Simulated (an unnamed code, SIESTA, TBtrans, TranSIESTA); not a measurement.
# Transport through two Rh(111) faces with their outer planes 3.3 Å apart

Aim: how much does the transmission of two Rh(111) faces with their outer planes 3.3 Å apart hang on the level of theory, and what does each level cost? The current runs along the third cell vector; the first and last atoms are layers of the leads.

Program: SIESTA 5.4.2, TranSIESTA 5.4.2, TBtrans 5.4.2 and the unnamed code. Level of theory: PBE, numerical atomic orbitals (DZP), PseudoDojo norm-conserving files converted to PSML; other levels are named step by step, in the first sound run; inputs show where later runs differ. Results are calculated unless marked as measured.

**1. Starting point**

The cell holds 12 atoms: 12 Rh. Cell: a = 2.708 Å, b = 2.708 Å, c = 27.624 Å, α = 90.0°, β = 90.0°, γ = 60.0°. Regions: left electrode layer, 3 atoms (3 Rh); scattering region, 6 atoms (6 Rh); right electrode layer, 3 atoms (3 Rh). The structure's axis is c.

As a file:

```xyz
12
Lattice="2.7082 0.0000 0.0000 1.3541 2.3454 0.0000 0.0000 0.0000 27.6238" Properties=species:S:1:pos:R:3 pbc="T T T"
Rh    0.0000    0.0000    1.1056
Rh    1.3541    0.7818    3.3169
Rh    2.7082    1.5636    5.5281
Rh    0.0000    0.0000    7.7394
Rh    1.3541    0.7818    9.9506
Rh    2.7082    1.5636   12.1619
Rh    0.0000    0.0000   15.4619
Rh    1.3541    0.7818   17.6731
Rh    2.7082    1.5636   19.8844
Rh    0.0000    0.0000   22.0956
Rh    1.3541    0.7818   24.3069
Rh    2.7082    1.5636   26.5181
```

**2. The electrode**

The half-infinite leads enter through self-energies, which come from the Hamiltonian of one bulk principal layer. This run also gives the lead's Fermi level, to which the junction is matched.

ELEC.fdf

```
SystemLabel ELEC
NumberOfAtoms 3
NumberOfSpecies 1
%block ChemicalSpeciesLabel
  1 45 Rh
%endblock ChemicalSpeciesLabel
LatticeConstant 1.0 Ang
%block LatticeVectors
  2.708219 0.000000 0.000000
  1.354109 2.345386 0.000000
  0.000000 0.000000 6.633755
%endblock LatticeVectors
AtomicCoordinatesFormat Ang
%block AtomicCoordinatesAndAtomicSpecies
  0.000000 0.000000 1.105626 1
  1.354109 0.781795 3.316877 1
  2.708219 1.563591 5.528129 1
%endblock AtomicCoordinatesAndAtomicSpecies
XC.Functional GGA
XC.Authors PBE
PAO.BasisSize DZP
PAO.EnergyShift 0.01 Ry
PAO.SplitNorm 0.15
Mesh.Cutoff 300 Ry
ElectronicTemperature 300 K
Spin non-polarized
MaxSCFIterations 200
SCF.MustConverge true
SCF.DM.Tolerance 0.0001
SCF.H.Tolerance 0.001 eV
SCF.Mixer.Method Pulay
SCF.Mixer.Weight 0.05
SCF.Mixer.History 10
WriteMullikenPop 1
%block kgrid.MonkhorstPack
  10 0 0 0.0
  0 10 0 0.0
  0 0 14 0.0
%endblock kgrid.MonkhorstPack
Diag.ParallelOverK true
TS.HS.Save true
```

On the command line:

```console
$ OMP_NUM_THREADS=1 mpirun -n 4 siesta ELEC.fdf > dzp.lead.out
```

The program printed:

```text
[set-up: chosen lines alone; mixer, timer, moment and ruler lines and repeats of a warning are left out throughout]
                           *  WELCOME TO SIESTA  *
reinit: Reading from file ELEC.fdf
reinit: System Label: ELEC
Semicore shell(s) with  8 electrons included in the valence for Rh
%block PAO.Basis                 # Define Basis set
# WARNING: This information might be incomplete!
Rh                    5                    # Species label, number of l-shells
 n=4   0   1                         # n, l, Nzeta
   2.635
   1.000
 n=5   0   2                         # n, l, Nzeta
   7.297      5.403
   1.000      1.000
 n=4   1   1                         # n, l, Nzeta
   2.985
   1.000
 n=5   1   1                         # n, l, Nzeta
   7.297
   1.000
 n=4   2   2                         # n, l, Nzeta
   4.772      3.173
   1.000      1.000
%endblock PAO.Basis
siesta: System type = bulk
initatomlists: Number of atoms, orbitals, and projectors:      3    57    54
redata: Spin configuration                          = none
redata: Mesh Cutoff                                 =   300.0000 Ry
redata: Max. number of SCF Iter                     =      200
Total number of electrons:    51.000000
siesta: k-grid: Number of k-points = 760
Attempting to read DM from file... Failed...
InitMesh: MESH = 30 x 30 x 72 = 64800
InitMesh: Mesh cutoff (required, used) =   300.000   325.573 Ry
[...]
iscf     Eharris(eV)        E_KS(eV)     FreeEng(eV)     dDmax    Ef(eV) dHmax(eV)
   scf:    1    -9536.334868    -9563.842358    -9563.849145  0.559254 -0.648019  9.566516
   scf:    2    -9567.253919    -9565.577622    -9565.584989  0.073238 -0.929451  8.491015
   scf:    3    -9574.593827    -9571.984480    -9571.993461  0.518503 -3.214007  0.125764
   scf:    4    -9571.987382    -9571.987808    -9571.996685  0.014478 -3.147985  0.137288
   scf:    5    -9571.989021    -9571.988486    -9571.997355  0.004695 -3.218385  0.022089
   scf:    6    -9571.988546    -9571.988521    -9571.997395  0.000928 -3.219198  0.011329
   scf:    7    -9571.988512    -9571.988518    -9571.997402  0.000516 -3.223856  0.000769
   scf:    8    -9571.988502    -9571.988511    -9571.997399  0.000321 -3.226416  0.005900
   scf:    9    -9571.988524    -9571.988518    -9571.997402  0.000343 -3.224550  0.000084
mix: Pulay -- inversion failed, > SVD [rank/size] 3 / 8
   scf:   10    -9571.988518    -9571.988518    -9571.997402  0.000008 -3.224629  0.000134
SCF Convergence by DM+H criterion
max |DM_out - DM_in|         :     0.0000082679
max |H_out - H_in|      (eV) :     0.0001337025
SCF cycle converged after 10 iterations
[...]
siesta: E_KS(eV) =            -9571.9885
[...]
Max    0.000007    constrained
[...]
siesta: Final energy (eV):
siesta:  Band Struct. =   -1559.755753
siesta:       Kinetic =    3160.759350
siesta:       Hartree =    1565.906330
siesta:         Edftu =       0.000000
siesta:       Eso     =       0.000000
siesta:    Ext. field =       0.000000
siesta:         Exch. =   -1450.779337
siesta:         Corr. =     -92.294585
siesta:     Bulk bias =       0.000000
siesta:   Exch.-corr. =   -1543.073922
siesta:  Ion-electron =   -6573.194441
siesta:       Ion-ion =   -6182.385835
siesta:       Ekinion =       0.000000
siesta: D3 dispersion =       0.000000
siesta:         Total =   -9571.988518
siesta:         Fermi =      -3.224629
[...]
WARNING: BASIS_ENTHALPY and BASIS_HARRIS_ENTHALPY files are deprecated. They will be removed in future releases.
[...]
Mulliken Atomic Populations:
Atom #   charge [q] valence [e]  Species
     1     0.000000   17.000000  Rh
     2     0.000000   17.000000  Rh
     3    -0.000000   17.000000  Rh
--------------------
 Total     0.000000
[...]
Job completed
Job completed
```

Run time: 14 s. Hardware: 4 MPI ranks of Intel Xeon Platinum 8559C (Emerald Rapids), shared host; peak memory 0.71 GiB.

Numbers from this step:

```yaml
free_energy: -9571.9974 eV
fermi_energy: -3.225 eV
orbitals: 57
largest_coupling_past_the_next_principal_layer: 0 eV
```

SIESTA lists orbital radii in bohr. The longest on the lead's atoms, 7.30 bohr, is 3.86 Å, so two such orbitals overlap up to 7.72 Å; the nearest atoms of layers two apart are 8.98 Å apart. The projectors of the pseudopotentials let the Hamiltonian reach a little farther than the overlap.

A principal layer may touch only the next one. The stored Hamiltonian has no element past the next layer.

**3. The junction at zero bias**

This step: PBE, numerical atomic orbitals (DZP), PseudoDojo norm-conserving files converted to PSML; open system by non-equilibrium Green functions (TranSIESTA 5.4.2).

Now the junction itself. A periodic cycle gives a start, then the density is found from Green functions with open boundaries, summed on a complex contour that starts below the deepest valence shell.

DEV.fdf

```
SystemLabel DEV
NumberOfAtoms 12
NumberOfSpecies 1
%block ChemicalSpeciesLabel
  1 45 Rh
%endblock ChemicalSpeciesLabel
LatticeConstant 1.0 Ang
%block LatticeVectors
  2.708219 0.000000 0.000000
  1.354109 2.345386 0.000000
  0.000000 0.000000 27.623767
%endblock LatticeVectors
AtomicCoordinatesFormat Ang
%block AtomicCoordinatesAndAtomicSpecies
  0.000000 0.000000 1.105626 1
  1.354109 0.781795 3.316877 1
  2.708219 1.563591 5.528129 1
  0.000000 0.000000 7.739380 1
  1.354109 0.781795 9.950632 1
  2.708219 1.563591 12.161883 1
  0.000000 0.000000 15.461883 1
  1.354109 0.781795 17.673135 1
  2.708219 1.563591 19.884386 1
  0.000000 0.000000 22.095638 1
  1.354109 0.781795 24.306890 1
  2.708219 1.563591 26.518141 1
%endblock AtomicCoordinatesAndAtomicSpecies
XC.Functional GGA
XC.Authors PBE
PAO.BasisSize DZP
PAO.EnergyShift 0.01 Ry
PAO.SplitNorm 0.15
Mesh.Cutoff 300 Ry
ElectronicTemperature 300 K
Spin non-polarized
MaxSCFIterations 200
SCF.MustConverge true
SCF.DM.Tolerance 0.002
SCF.H.Tolerance 0.03 eV
TS.SCF.DM.Tolerance 0.0001
TS.SCF.H.Tolerance 2.205e-04 Ry
SCF.Mixer.Method Pulay
SCF.Mixer.Weight 0.05
SCF.Mixer.History 10
WriteMullikenPop 1
%block kgrid.MonkhorstPack
  10 0 0 0.0
  0 10 0 0.0
  0 0 2 0.0
%endblock kgrid.MonkhorstPack
%block TS.Elecs
  Left
  Right
%endblock TS.Elecs
%block TS.Elec.Left
  HS ELEC.TSHS
  chemical-potential Left
  semi-inf-direction -A3
  electrode-position 1
  bulk true
  Eta 0.0001 eV
  Out-of-core true
  tbt.Out-of-core false
%endblock TS.Elec.Left
%block TS.Elec.Right
  HS ELEC.TSHS
  chemical-potential Right
  semi-inf-direction +A3
  electrode-position end -1
  bulk true
  Eta 0.0001 eV
  Out-of-core true
  tbt.Out-of-core false
%endblock TS.Elec.Right
%block TS.ChemPots
  Left
  Right
%endblock TS.ChemPots
%block TS.ChemPot.Left
  mu V/2
  contour.eq
    begin
      C-Left
      T-Left
    end
%endblock TS.ChemPot.Left
%block TS.Contour.C-Left
  part circle
  from -100.0 eV + V/2 to -10 kT + V/2
  points 40
  method g-legendre
%endblock TS.Contour.C-Left
%block TS.Contour.T-Left
  part tail
  from prev to inf
  points 10
  method g-fermi
%endblock TS.Contour.T-Left
%block TS.ChemPot.Right
  mu -V/2
  contour.eq
    begin
      C-Right
      T-Right
    end
%endblock TS.ChemPot.Right
%block TS.Contour.C-Right
  part circle
  from -100.0 eV - V/2 to -10 kT - V/2
  points 40
  method g-legendre
%endblock TS.Contour.C-Right
%block TS.Contour.T-Right
  part tail
  from prev to inf
  points 10
  method g-fermi
%endblock TS.Contour.T-Right
TS.Elecs.Neglect.Principal true
TS.Contours.Eq.Pole 2.5 eV
%block TS.Contours.nEq
  neq
%endblock TS.Contours.nEq
%block TS.Contour.nEq.neq
  part line
  from -|V|/2 - 5 kT to |V|/2 + 5 kT
  delta 0.02 eV
  method mid-rule
%endblock TS.Contour.nEq.neq
Diag.ParallelOverK true
SaveElectrostaticPotential true
DM.UseSaveDM true
SolutionMethod transiesta
TS.Voltage 0 eV
TS.SCF.dQ.Converge false
TS.Contours.nEq.Eta 0.005 eV
```

On the command line:

```console
$ OMP_NUM_THREADS=1 mpirun -n 4 siesta DEV.fdf > dzp.scf0.out
```

The program printed:

```text
[set-up: chosen lines alone; mixer, timer, moment and ruler lines and repeats of a warning are left out throughout]
                           *  WELCOME TO SIESTA  *
reinit: Reading from file DEV.fdf
reinit: System Label: DEV
Semicore shell(s) with  8 electrons included in the valence for Rh
# WARNING: This information might be incomplete!
siesta: System type = bulk
initatomlists: Number of atoms, orbitals, and projectors:     12   228   216
redata: Spin configuration                          = none
redata: Mesh Cutoff                                 =   300.0000 Ry
redata: Max. number of SCF Iter                     =      200
Total number of electrons:   204.000000
siesta: k-grid: Number of k-points = 116
Electrode: Left has very few k-points in the semi-infinite direction, at least 20 is recommended.
ts: Voltage                                         =    0.0000 Volts
ts: Electronic temperature                          =  300.000000 K
ts: Solution method                                 =    BTD
ts:           >> Electrodes <<
ts: >> Left
ts:   Semi-infinite direction for electrode         = negative wrt. E3
ts:   Chemical shift                                =    0.000000 eV
ts:   Electronic temperature                        =  300.000000 K
ts:   Bulk H, S in electrode region                 =    T
ts: >> Right
ts:   Semi-infinite direction for electrode         = positive wrt. E3
ts:   Chemical shift                                =    0.000000 eV
ts:   Electronic temperature                        =  300.000000 K
ts:   Bulk H, S in electrode region                 =    T
ts:            >> Residual contour <<
ts:    Number of poles                              =   16
ts:          >> Equilibrium contour <<
 Left principal cell is perfect!
 Right principal cell is perfect!
Attempting to read DM, EDM from TSDE file... Failed...
Attempting to read DM from file... Failed...
transiesta: Initialization run using siesta
InitMesh: MESH = 30 x 30 x 288 = 259200
InitMesh: Mesh cutoff (required, used) =   300.000   300.415 Ry
[...]
iscf     Eharris(eV)        E_KS(eV)     FreeEng(eV)     dDmax    Ef(eV) dHmax(eV)
   scf:    1   -38053.698220   -38222.954526   -38222.976618  0.574082 -0.754781 79.592039
   scf:    2   -25055.382373   -34069.047572   -34069.089101  1.252104  0.572804**********
   scf:    3   -39421.554829   -38075.267843   -38075.296226  0.713564 -0.911556233.834628
   scf:    4   -38289.250301   -38256.003728   -38256.030971  0.285627 -1.067726 49.723627
   scf:    5   -38254.441311   -38255.412626   -38255.441717  0.031182 -1.212586 57.819518
   scf:    6   -38285.759464   -38283.437202   -38283.474209  0.441266 -3.678012 21.153352
   scf:    7   -38283.000054   -38284.428302   -38284.465071  0.031403 -3.701347 11.491165
   scf:    8   -38205.884416   -38260.442732   -38260.478076  0.107032 -3.839233 91.720757
   scf:    9   -38121.869087   -38251.611182   -38251.649260  0.187229 -4.620655106.167156
   scf:   10   -38290.456517   -38273.728083   -38273.765262  0.035664 -4.497736 64.478511
   scf:   11   -38288.215872   -38286.563024   -38286.599850  0.052013 -4.311043  4.490985
   scf:   12   -38228.303589   -38267.960902   -38267.996619  0.065486 -4.146016 76.964536
   scf:   13   -38252.602858   -38281.543491   -38281.580712  0.089036 -4.417592 37.195085
   scf:   14   -38288.322570   -38286.352979   -38286.389316  0.023603 -4.378904 10.723372
   scf:   15   -38286.374740   -38286.363900   -38286.400235  0.000103 -4.378730 10.567101
   scf:   16   -38286.782775   -38286.730198   -38286.766461  0.007257 -4.361869  0.774271
   scf:   17   -38286.728618   -38286.731757   -38286.768026  0.001004 -4.362885  0.449496
   scf:   18   -38286.007102   -38286.482749   -38286.519100  0.007338 -4.380822  8.698076
   scf:   19   -38286.814766   -38286.697676   -38286.734093  0.003500 -4.390945  3.278054
   scf:   20   -38286.703130   -38286.729618   -38286.766081  0.003058 -4.398782  0.973016
   scf:   21   -38286.731959   -38286.732662   -38286.769126  0.000963 -4.398822  0.104191
   scf:   22   -38286.730322   -38286.731796   -38286.768266  0.000758 -4.399247  0.534016
   scf:   23   -38286.730940   -38286.732453   -38286.768935  0.000562 -4.400434  0.286484
   scf:   24   -38286.732664   -38286.732718   -38286.769198  0.000346 -4.400128  0.030479
[... further lines left out ...]
ts-q:   101.492    50.493     0.508    50.493     0.508  0.187E-03
ts-scf:   22   -45758.957233   -45758.868363   -45758.868363  0.002241 -4.400301  0.019447
ts-q:   101.494    50.493     0.508    50.493     0.509  0.325E-02
ts-scf:   23   -45759.012409   -45758.938763   -45758.938763  0.000981 -4.400301  0.048190
ts-q:   101.493    50.493     0.508    50.493     0.508  0.105E-02
ts-scf:   24   -45758.746676   -45758.843925   -45758.843925  0.001176 -4.400301  0.028347
ts-q:   101.495    50.493     0.507    50.493     0.507  0.203E-02
ts-scf:   25   -45758.893105   -45758.867993   -45758.867993  0.000947 -4.400301  0.019895
ts-q:   101.495    50.493     0.507    50.493     0.507  0.171E-02
ts-scf:   26   -45758.844319   -45758.856330   -45758.856330  0.000355 -4.400301  0.017753
ts-q:   101.495    50.493     0.507    50.493     0.507  0.153E-02
ts-scf:   27   -45758.772432   -45758.814479   -45758.814479  0.001531 -4.400301  0.009325
ts-q:   101.495    50.493     0.507    50.493     0.507  0.173E-02
ts-scf:   28   -45758.885405   -45758.849834   -45758.849834  0.000702 -4.400301  0.013857
ts-q:   101.495    50.493     0.507    50.493     0.507  0.103E-02
ts-scf:   29   -45758.807088   -45758.828844   -45758.828844  0.000294 -4.400301  0.005740
ts-q:   101.495    50.493     0.507    50.493     0.507  0.858E-03
ts-scf:   30   -45758.808369   -45758.818699   -45758.818699  0.000494 -4.400301  0.006141
ts-q:   101.495    50.493     0.507    50.493     0.507  0.115E-02
ts-scf:   31   -45758.837961   -45758.828171   -45758.828171  0.000220 -4.400301  0.004253
ts-q:   101.495    50.493     0.507    50.493     0.507  0.127E-02
ts-scf:   32   -45758.862110   -45758.845075   -45758.845075  0.000446 -4.400301  0.004902
ts-q:   101.495    50.493     0.507    50.493     0.507  0.105E-02
ts-scf:   33   -45758.831215   -45758.838269   -45758.838269  0.000099 -4.400301  0.001035
SCF Convergence by DM+H criterion
max |DM_out - DM_in|         :     0.0000985897
max |H_out - H_in|      (eV) :     0.0010348445
     Q(TS) - Q(dev)          :     0.0010462166
SCF cycle converged after 33 iterations
[...]
siesta: E_KS(eV) =           -38286.7566
[...]
Max    0.516816    constrained
[...]
Max    0.516816    constrained
[...]
transiesta: Charge distribution, target =    204.00000
Total charge                  [Q]  :    204.00105
Device                        [D]  :    101.49483
Left                          [E1] :    50.49299
Left                 / device [C1] :     0.50688
Right                         [E2] :    50.49299
Right                / device [C2] :     0.50684
Other                         [O]  :      0.50652
Excess charge                [dQ]  :  1.04622E-03
[...]
siesta: Final energy (eV):
siesta:  Band Struct. =   -6463.906925
siesta:       Kinetic =   12642.347368
siesta:       Hartree =    8323.308889
siesta:         Edftu =       0.000000
siesta:       Eso     =       0.000000
siesta:    Ext. field =       0.000000
siesta:         Exch. =   -5801.417011
siesta:         Corr. =    -368.397003
siesta:     Bulk bias =       0.000000
siesta:   Exch.-corr. =   -6169.814014
siesta:  Ion-electron =  -30639.735158
siesta:       Ion-ion =  -22442.863718
siesta:       Ekinion =       0.000000
siesta: D3 dispersion =       0.000000
siesta:         Total =  -38286.756632
ts:         E-dN  =       0.000000
ts:     Band Stru =   -3232.932623
ts:       Kinetic =    6326.395348
ts:      Ion-elec =  -31795.864775
ts:         Total =  -45758.838269
siesta:         Fermi =      -4.400301
siesta: Atomic forces (eV/Ang):
siesta:      1    0.000007    0.000004    0.013627
siesta:      2   -0.000005   -0.000002   -0.037518
siesta:      3   -0.000007   -0.000004    0.051150
siesta:      4    0.000005    0.000002    0.054608
siesta:      5    0.000015    0.000009    0.299811
siesta:      6   -0.000046   -0.000027    0.516816
siesta:      7    0.000044    0.000026   -0.516664
siesta:      8   -0.000013   -0.000007   -0.299838
siesta:      9   -0.000005   -0.000004   -0.054622
siesta:     10    0.000006    0.000004   -0.051162
siesta:     11    0.000006    0.000004    0.037587
siesta:     12   -0.000009   -0.000005   -0.013800
siesta: ----------------------------------------
siesta:    Tot   -0.000000   -0.000000   -0.000004
[...]
WARNING: BASIS_ENTHALPY and BASIS_HARRIS_ENTHALPY files are deprecated. They will be removed in future releases.
[...]
Mulliken Atomic Populations:
Atom #   charge [q] valence [e]  Species
     1     0.000106   16.999894  Rh
     2     0.000201   16.999799  Rh
     3     0.000004   16.999996  Rh
     4     0.001744   16.998256  Rh
     5    -0.021385   17.021385  Rh
     6     0.018789   16.981211  Rh
     7     0.018803   16.981197  Rh
     8    -0.021389   17.021389  Rh
     9     0.001751   16.998249  Rh
    10     0.000003   16.999997  Rh
    11     0.000211   16.999789  Rh
    12     0.000115   16.999885  Rh
--------------------
 Total    -0.001046
[...]
Job completed
Job completed
```

Run time: 3.6 min. Hardware: 4 MPI ranks; peak memory 0.92 GiB.

This step gave:

```
orbitals                         : 228
excess charge of the open region : 0.00105 e
```

The open region is not held to a fixed charge; it ends 0.0010 electron over neutrality, which is small.

(Part 1 of 4 ends here.)

[Logs are printed without paths, hosts, clocks, repeated set-up lines and the standing remarks that a program may print on its own settings, such as how far it seeks lower states.]

[Hosts, paths, dates, database ids (printed as entryN), source tags and the programs' standing remarks are cut or masked in the printed files.]

[The hand estimate by Mott's formula is printed only where it lies within 25 % of the full integral.]
